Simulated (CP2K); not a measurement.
Two runs for the O K edge of vinylene carbonate. Run A: CP2K XAS_TDP, all-electron GAPW, PBEh(45%), aug-cc-pVDZ, TDA, no relativity. Run B differs in one setting.

First lines with a strength over 0.0015. A:

| atom | energy (eV) | states | strength, one atom |
| --- | --- | --- | --- |
| O1 (bonded to C) | 528.28 | 1 | 0.0382 |
|  | 531.55 | 1 | 0.0025 |
|  | 533.31 | 1 | 0.0059 |
|  | 533.38 | 1 | 0.0081 |
|  | 534.80 | 1 | 0.0054 |
| O3 (bonded to 2 C), 2 alike | 531.79 | 1 | 0.0249 |
|  | 533.14 | 1 | 0.0144 |
|  | 533.98 | 1 | 0.0279 |
|  | 534.34 | 1 | 0.0202 |
|  | 534.85 | 1 | 0.0018 |

B:

```csv
atom,energy (eV),states,"strength, one atom"
O1 (bonded to C),529.23,1,0.0381
,532.50,1,0.0025
,534.25,1,0.0059
,534.33,1,0.0081
,535.75,1,0.0054
"O3 (bonded to 2 C), 2 alike",532.74,1,0.0249
,534.10,1,0.0145
,534.93,1,0.0276
,535.28,1,0.0203
,535.79,1,0.0018
```

Question: Which was it: GW2X switched on, the functional, the basis, scalar relativity switched on?

Scalar relativity switched on. Relativity shifts all lines of an element by nearly the same amount and keeps their strengths. Against PBEh(45%) in aug-cc-pVDZ, the leading lines move by +0.95 eV (O1, to 529.23) and +0.95 eV (O3, to 532.74).

Run times and hardware (CP2K, core-level spectrum, PBEh(45%), all-electron, C3H2O3, 8 atoms, basis aug-cc-pVDZ): 2 runs, 62 s each, on 2 threads of Arm Neoverse V2, shared host.

[Banner, clock and machine lines of the logs are left out without a mark of their own.]

[Logs are printed without paths, hosts, clocks, repeated set-up lines and the standing remarks that a program may print on its own settings, such as how far it seeks lower states.]

[Hosts, paths, dates, database ids (printed as entryN), source tags and the programs' standing remarks are cut or masked in the printed files.]
